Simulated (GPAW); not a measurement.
# Calculated records

```
! title: Li/Cu(111): work function by functional and basis
! method: GPAW, PAW setups; slab in vacuum (and 2 further levels or steps)
! program: GPAW 26.7.0
! settings of one run: mode pw, cutoff 400 eV, PBE, k mesh (14, 14), fermi-dirac smearing, smearing width 0.1 eV, nbands 300, dipole on, probe 6.8 Å
! cost: 10 runs, 1.9 h in all on 1 thread of Arm Neoverse N1, shared host (the runs of this entry)
! notes: The in-plane lattice was kept as typed, which isn’t the functional’s own and leaves some strain; spin-orbit coupling and temperature are left out.
! work function, upper and lower face: 4.137 and 4.818 eV
! dipole along the normal: 0.0218 e Å
CELL_PARAMETERS angstrom
2.55266 0.00000 0.00000
1.27633 2.21066 0.00000
0.00000 0.00000 26.55072
ATOMIC_POSITIONS crystal
Cu 0.00000 0.00000 0.33897
Cu 0.33333 0.33333 0.41747
Cu 0.66667 0.66667 0.49724
Cu 0.00000 0.00000 0.57780
Li 0.33333 0.33333 0.65763
```

[Logs are printed without paths, hosts, clocks, repeated set-up lines and the standing remarks that a program may print on its own settings, such as how far it seeks lower states.]

[Hosts, paths, dates, database ids (printed as entryN), source tags and the programs' standing remarks are cut or masked in the printed files.]
